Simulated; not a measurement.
# What SnPt (model cell, started as wurtzite) distorts into, part 2 of 3

Wanted: the energy along a soft mode of SnPt (model cell, started as wurtzite) and the structure at the end.

DFT LDA, scalar-relativistic, plane waves, PAW.

So far, highest frequency on the path or at a solved wavevector (cm⁻¹): step 2 (the dispersion) 202. Also lowest frequency on the path (cm⁻¹): step 2 -73.6.

The structure was built from a prototype and need not be the compound's stable phase.

## Step 5: Energy along the mode, all amplitudes (two of the runs are shown above)

An imaginary frequency means negative curvature, so the energy should fall and then rise again as anharmonic terms take over.

Numbers from this step:

* depth at the lowest point sampled: 27.49 meV/atom
* largest atomic shift at that point: 0.32 Å

Energy from the parent against largest atomic shift:

| largest atomic shift (Å) | energy from the parent (meV/atom) |
| --- | --- |
| 0.000 | 0 |
| 0.040 | -1.35 |
| 0.080 | -4.91 |
| 0.140 | -12.5 |
| 0.220 | -22.7 |
| 0.320 | -27.5 |
| 0.450 | -5.66 |
| 0.600 | 69.5 |

Displacement at unit largest shift by atom:

| atom | x (Å) | y (Å) | z (Å) | size |
| --- | --- | --- | --- | --- |
| Pt1 | 0.00 | 0.00 | -0.94 | 0.94 |
| Pt2 | 0.00 | 0.00 | 0.94 | 0.94 |
| Pt3 | 0.00 | 0.00 | 0.94 | 0.94 |
| Pt4 | 0.00 | 0.00 | -0.94 | 0.94 |
| Sn5 | 0.00 | 0.00 | -1.00 | 1.00 |
| Sn6 | 0.00 | 0.00 | 1.00 | 1.00 |
| Sn7 | 0.00 | 0.00 | 1.00 | 1.00 |
| Sn8 | 0.00 | 0.00 | -1.00 | 1.00 |

The lowest of the steps tried is at 0.32 Å, 27.5 meV/atom below the parent; the bottom of the well need not coincide with a step.

## Step 6: Relaxation from the frozen mode

Starting from the lowest point found, all atoms and the cell are let go, so that strain and other modes of the same symmetry can join in.

Contents of input.yaml:

```yaml
crystal:
  lattice:
    - [-4.5527016667, -3.0308e-06, 0.0]
    - [0.0, 0.0, -5.2561365379]
    - [5.2494e-06, -7.8855105984, 0.0]
  atoms:
    - { symbol: Pt, position: [0.5, 0.1195417414, 0.1666666667] }
    - { symbol: Pt, position: [1.0, 0.0054582586, 0.6666666667] }
    - { symbol: Pt, position: [0.0, 0.5054582586, 0.3333333333] }
    - { symbol: Pt, position: [0.5, 0.6195417414, 0.8333333333] }
    - { symbol: Sn, position: [0.5, 0.6233812191, 0.1666666667] }
    - { symbol: Sn, position: [1.0, 0.5016187809, 0.6666666667] }
    - { symbol: Sn, position: [0.0, 0.0016187809, 0.3333333333] }
    - { symbol: Sn, position: [0.5, 0.1233812191, 0.8333333333] }
kpoints:
  mp_grid: { grid: [8, 6, 4] }
hamiltonian:
  xc: lda
scf:
  occupations: { method: methfessel_paxton, width: 0.15 }
output:
  forces: true
  stress: true
  eigenvalues: true
relax:
  adjacent_minimum: "off"
  f_tol: 0.002
  max_steps: 120
  cell: { stress_tol: 0.03 }
```

Command:

```console
dft run input.yaml --threads 4 --pin off --max-ram 7168MiB --backend cpu --events-out ev --progress --plain --runs-dir out
```

Numbers of over 12 decimals in the logs are rounded to 6 here.

Output:

```text
[...]
Crystal: 8 atoms, lattice volume = 188.697 Å³
Basis set: ecut = 420 eV, 3705 PW (Γ)
Bands: 77, of which v1, the nominal top of the filled ones, is band 64 counted from 1 (63 counted from 0)
Symmetry: 8 space group operations
[...]
k-points: 60 of 192
[...]
SCF iter   1: F=—  HF=-72499.911246 eV  |F-HF|=—  |Δ(HF+E_count)|=         —  Δρ=7.55e-3  dr2=6.84e-2  ethr=1.77e-3  ⟨swp⟩=6.1  Hψ=17226  notcnv=0  defer=28
[...]
SCF iter   7: F=-72499.886584 eV  HF=-72499.886584 eV  |F-HF|=6.00e-9  |Δ(HF+E_count)|=   2.56e-8  S|Δr|=    0.00e0  Δρ=2.34e-6  dr2=1.17e-8  ethr=7.81e-11  ⟨swp⟩=9.8  Hψ=19661  notcnv=0
SCF 1 converged in 7 iterations: F = -72499.886584 eV  dr2 = 1.17e-8
[...]
relax step   1: F+E_penalty+E_count = -72499.88658363 eV  Δ(F+E_penalty+E_count) = +0.000e0 eV  max|allowed force component| = 5.875e-1 eV/Å  Δτ_max = 0.0000 Å  P = -2.821 GPa  Ω = 188.697 Å³  (7 SCF iters, dr2 threshold 1.00e-7 eV, accepted)
Crystal: 8 atoms, lattice volume = 173.234 Å³
Basis set: ecut = 420 eV, 3403 PW (Γ)
[...]
SCF iter   7: F=-72500.212282 eV  HF=-72500.212282 eV  |F-HF|=2.02e-8  |Δ(HF+E_count)|=   5.66e-7  S|Δr|=    0.00e0  Δρ=8.89e-6  dr2=1.01e-7  ethr=6.25e-10  ⟨swp⟩=10.6  Hψ=20653  notcnv=0
SCF 2 converged in 7 iterations: F = -72500.212282 eV  dr2 = 1.01e-7
[...]
relax step   2: F+E_penalty+E_count = -72500.21228238 eV  Δ(F+E_penalty+E_count) = -3.257e-1 eV  max|allowed force component| = 5.048e-1 eV/Å  Δτ_max = 0.1944 Å  P = +4.894 GPa  Ω = 173.234 Å³  energy of the carried Pulay correction = +7.117e-3 eV  (7 SCF iters, dr2 threshold 8.00e-7 eV, accepted)
Crystal: 8 atoms, lattice volume = 175.484 Å³
Basis set: ecut = 420 eV, 3439 PW (Γ)
[...]
SCF iter   7: F=-72500.464619 eV  HF=-72500.464619 eV  |F-HF|=3.43e-8  |Δ(HF+E_count)|=   1.68e-8  S|Δr|=    0.00e0  Δρ=7.07e-6  dr2=8.65e-8  ethr=6.25e-10  ⟨swp⟩=8.1  Hψ=19155  notcnv=0
SCF 3 converged in 7 iterations: F = -72500.464619 eV  dr2 = 8.65e-8
relax step   3: F+E_penalty+E_count = -72500.46461879 eV  Δ(F+E_penalty+E_count) = -2.523e-1 eV  max|allowed force component| = 3.710e-1 eV/Å  Δτ_max = 0.1948 Å  P = +0.625 GPa  Ω = 175.484 Å³  energy of the carried Pulay correction = +6.044e-3 eV  (7 SCF iters, dr2 threshold 8.00e-7 eV, accepted)
[...]
relax step   4: F+E_penalty+E_count = -72500.51250710 eV  Δ(F+E_penalty+E_count) = -4.789e-2 eV  max|allowed force component| = 7.409e-2 eV/Å  Δτ_max = 0.0816 Å  P = -0.564 GPa  Ω = 175.831 Å³  energy of the carried Pulay correction = +5.879e-3 eV  (6 SCF iters, dr2 threshold 8.00e-7 eV, accepted)
[...]
relax step   5: F+E_penalty+E_count = -72500.51385662 eV  Δ(F+E_penalty+E_count) = -1.350e-3 eV  max|allowed force component| = 4.179e-2 eV/Å  Δτ_max = 0.0494 Å  P = +0.586 GPa  Ω = 173.638 Å³  energy of the carried Pulay correction = +6.923e-3 eV  (6 SCF iters, dr2 threshold 8.00e-7 eV, accepted)
[...]
relax step   6: F+E_penalty+E_count = -72500.51922771 eV  Δ(F+E_penalty+E_count) = -5.371e-3 eV  max|allowed force component| = 1.914e-2 eV/Å  Δτ_max = 0.0274 Å  P = -0.039 GPa  Ω = 174.920 Å³  energy of the carried Pulay correction = +6.311e-3 eV  (5 SCF iters, dr2 threshold 8.00e-7 eV, accepted)
[...]
relax step   7: F+E_penalty+E_count = -72500.51939029 eV  Δ(F+E_penalty+E_count) = -1.626e-4 eV  max|allowed force component| = 3.450e-4 eV/Å  Δτ_max = 0.0029 Å  P = +0.009 GPa  Ω = 174.866 Å³  energy of the carried Pulay correction = +6.337e-3 eV  (5 SCF iters, dr2 threshold 2.64e-8 eV, accepted)
[...]
SCF iter   6: F=-72500.514070 eV  HF=-72500.514070 eV  |F-HF|=1.46e-11  |Δ(HF+E_count)|=  5.82e-11  S|Δr|=    0.00e0  Δρ=5.27e-8  dr2=1.71e-12  ethr=1.00e-12  ⟨swp⟩=5.9  Hψ=24360  notcnv=0
SCF 8 converged in 6 iterations: F = -72500.514070 eV  dr2 = 1.71e-12
relax step   8: F+E_penalty+E_count = -72500.51406999 eV  Δ(F+E_penalty+E_count) = +5.320e-3 eV  max|allowed force component| = 6.002e-4 eV/Å  Δτ_max = 0.0000 Å  P = +0.005 GPa  Ω = 174.866 Å³  stress off target by 1.82e-2 GPa  SCF on the basis re-selected at this cell (its energy is not comparable with the rows above)  (6 SCF iters)
basis re-selected at this cell: Δ(F+E_penalty+E_count) = +5.320e-3 eV, ΔP = -0.004 GPa vs the last step (what re-selecting the basis moved, of the pressure what is left beyond the Pulay correction that the steps carried, after the strain that the cell walked since its last selection, with what the two solves' SCF thresholds leave and, on support functions, any second-order correction that the steps lacked; it is no measure of the basis error at this ecutwfc). The dense FFT grid was sized anew with the basis: this SCF ran on 30×36×50 points, the steps before it on 32×36×54, so part of this shift can come from that change (see relax.cell in the input reference). [rest of the remark cut]
SCF converged after 6 iterations
[...]
Free energy (F): -72500.514070 eV
[...]
Internal energy: -72500.514743 eV  (E = F + TS)
E sigma→0 (E₀):  -72500.514238 eV
Entropy (-TS):   0.000673 eV (0.084 meV/atom)
Fermi energy:    14.042065 eV
[...]
--- Forces (eV/Å), atoms counted from 1 ---
  atom   1  Pt     0.00000000    -0.00034773    -0.00037824
  atom   2  Pt     0.00000000    -0.00034773     0.00037824
  atom   3  Pt    -0.00000000     0.00034773     0.00037824
  atom   4  Pt    -0.00000000     0.00034773    -0.00037824
  atom   5  Sn     0.00000000    -0.00019780    -0.00060023
  atom   6  Sn     0.00000000    -0.00019780     0.00060023
  atom   7  Sn    -0.00000000     0.00019780     0.00060023
  atom   8  Sn    -0.00000000     0.00019780    -0.00060023
  max |Σ_I F_I| component: 0.00e0 eV/Å
--- Stress (GPa, compression-positive) ---
        0.008100       0.000000       0.000000
        0.000000      -0.012026       0.000000
        0.000000       0.000000       0.018221
  P = ⅓ Tr σ = 0.0048 GPa (0.048 kbar)
--- Band table (eV; the first three rows and the last of 60) ---
  k-point 0: bands = [... 60 lower, 12.7330, 12.7576, 13.3972, 13.4861, 14.1793, 15.0796, 15.2205, 16.3742, ... 9 higher]
  k-point 1: bands = [... 60 lower, 12.7812, 13.1149, 13.1163, 13.3144, 14.5811, 14.8008, 14.8432, 15.7202, ... 9 higher]
  k-point 2: bands = [... 60 lower, 13.0682, 13.0682, 13.2075, 13.2075, 13.9287, 13.9287, 15.6507, 15.6507, ... 9 higher]
  k-point 59: bands = [... 60 lower, 12.3876, 12.3876, 12.3876, 12.3876, 14.9532, 14.9532, 14.9532, 14.9532, ... 9 higher]
--- Relaxed structure (7 steps of the walk, 7 accepted, 1 SCFs on fresh bases) ---
  F+E_penalty+E_count = -72500.51406999 eV   max|allowed force component| = 6.002e-4 eV/Å   (the final SCF, on the basis selected at the relaxed cell)
  cell:  # Å, volume = 174.8661 Å³
    - [-4.411300, -2.9366391845550694e-6, 0]
    - [0, 0.0, -5.301043]
    - [4.978077777923002e-6, -7.477867, 0]
  atoms:
    - { symbol: Pt, position: [0.500000, 0.148634, 0.210681] }
    - { symbol: Pt, position: [1.000000, -0.023634, 0.710681] }
    - { symbol: Pt, position: [0, 0.476366, 0.289319] }
    - { symbol: Pt, position: [0.5, 0.648634, 0.789319] }
    - { symbol: Sn, position: [0.500000, 0.652747, 0.142124] }
    - { symbol: Sn, position: [1.0, 0.472253, 0.642124] }
    - { symbol: Sn, position: [0, -0.027747, 0.357876] }
    - { symbol: Sn, position: [0.500000, 0.152747, 0.857876] }
```

Elapsed: 3.5 min, on 4 threads of Arm Neoverse N1, shared host; peak memory 0.98 GiB; 14 min of CPU time.

The steps of the relaxation:

| step | energy less that of the first step (eV) | largest force component (eV/Å) | pressure (GPa) | volume (Å³) |
| --- | --- | --- | --- | --- |
| 1 | 0.0000 | 0.5875 | -2.82 | 188.70 |
| 2 | -0.3257 | 0.5048 | 4.89 | 173.23 |
| 3 | -0.5780 | 0.3710 | 0.63 | 175.48 |
| 4 | -0.6259 | 0.0741 | -0.56 | 175.83 |
| 5 | -0.6273 | 0.0418 | 0.59 | 173.64 |
| 6 | -0.6326 | 0.0191 | -0.04 | 174.92 |
| 7 | -0.6328 | 0.0003 | 0.01 | 174.87 |
| 8* | -0.6275 | 0.0006 | 0.00 | 174.87 |

Relaxation steps marked * repeat the geometry before them on a plane-wave basis chosen anew for their cell, so energy and pressure can jump there.

Forces are held to the 8 operations that the run works with; a distortion that breaks them can't arise in this run.

| cell as run | before | after | change |
| --- | --- | --- | --- |
| a (Å) | 4.553 | 4.411 | -3.1 % |
| b (Å) | 5.256 | 5.301 | +0.9 % |
| c (Å) | 7.886 | 7.478 | -5.2 % |
| volume (Å³/atom) | 23.59 | 21.86 | -7.3 % |

The atoms that moved most (Å, as changes of fractional coordinates times the final cell):

| atom | dx | dy | dz | length |
| --- | --- | --- | --- | --- |
| Pt3 | 0.000 | 0.329 | 0.154 | 0.363 |
| Pt1 | 0.000 | -0.329 | -0.154 | 0.363 |
| Pt2 | 0.000 | -0.329 | 0.154 | 0.363 |
| Pt4 | 0.000 | 0.329 | -0.154 | 0.363 |
| Sn7 | 0.000 | -0.184 | 0.156 | 0.241 |
| Sn8 | 0.000 | -0.184 | -0.156 | 0.241 |
| Sn5 | 0.000 | 0.184 | -0.156 | 0.241 |
| Sn6 | 0.000 | 0.184 | 0.156 | 0.241 |

Numbers from this step:

```
pressure        : 0.004765 GPa
volume per atom : 21.86 Å³
```

The distorted start has space group Pnma; the relaxation ends in Pnma.

## Step 7: The new phase in its own primitive cell

The relaxed structure is symmetrised, reduced to its primitive cell and relaxed tightly, as its phonons need.

Contents of input.yaml:

```yaml
crystal:
  lattice:
    - [5.3010433711, 0.0, 0.0]
    - [0.0, 4.411300293, 0.0]
    - [0.0, 0.0, 7.4778665612]
  atoms:
    - { symbol: Pt, position: [0.8361340058, 0.25, 0.539318579] }
    - { symbol: Pt, position: [0.6638659942, 0.75, 0.039318579] }
    - { symbol: Pt, position: [0.1638659942, 0.75, 0.460681421] }
    - { symbol: Pt, position: [0.3361340058, 0.25, 0.960681421] }
    - { symbol: Sn, position: [0.3402469548, 0.25, 0.6078761872] }
    - { symbol: Sn, position: [0.1597530452, 0.75, 0.1078761872] }
    - { symbol: Sn, position: [0.6597530452, 0.75, 0.3921238128] }
    - { symbol: Sn, position: [0.8402469548, 0.25, 0.8921238128] }
kpoints:
  mp_grid: { grid: [6, 8, 4] }
hamiltonian:
  xc: lda
scf:
  occupations: { method: methfessel_paxton, width: 0.15 }
output:
  forces: true
  stress: true
  eigenvalues: true
relax:
  adjacent_minimum: "off"
  f_tol: 0.001
  max_steps: 60
  cell: { stress_tol: 0.01 }
```

Output:

```text
[...]
Crystal: 8 atoms, lattice volume = 174.866 Å³
Basis set: ecut = 420 eV, 3435 PW (Γ)
Bands: 77, of which v1, the nominal top of the filled ones, is band 64 counted from 1 (63 counted from 0)
Symmetry: 8 space group operations
[...]
k-points: 60 of 192
[...]
atoms:
    - { symbol: Pt, position: [0.836189, 0.250000, 0.539183] }
    - { symbol: Pt, position: [0.663811, 0.750000, 0.039183] }
    - { symbol: Pt, position: [0.163811, 0.750000, 0.460817] }
    - { symbol: Pt, position: [0.336189, 0.250000, 0.960817] }
    - { symbol: Sn, position: [0.340305, 0.250000, 0.607825] }
    - { symbol: Sn, position: [0.159695, 0.750000, 0.107825] }
    - { symbol: Sn, position: [0.659695, 0.750000, 0.392175] }
    - { symbol: Sn, position: [0.840305, 0.250000, 0.892175] }
[key lines of the parts left out:]
SCF converged after 5 iterations
Free energy (F): -72500.514095 eV
Fermi energy:    14.045236 eV
P = ⅓ Tr σ = -0.0010 GPa (-0.010 kbar)
```

Elapsed: 89 s, on 4 threads; peak memory 0.93 GiB.

Little changed from the start: no atom moved by 0.005 Å and no cell edge by 0.1 %.

This step gave:

| Item | Value |
| --- | --- |
| pressure | -0.001022 GPa |

The largest force component left is 0.88 meV/Å and the pressure is -0.001 GPa, within the tolerances set. The cell now holds 21.86 Å³/atom.

[end of part 2 of 3]

[Logs are printed without paths, hosts, clocks, repeated set-up lines and the standing remarks that a program may print on its own settings, such as how far it seeks lower states.]

[Hosts, paths, dates, database ids (printed as entryN), source tags and the programs' standing remarks are cut or masked in the printed files.]
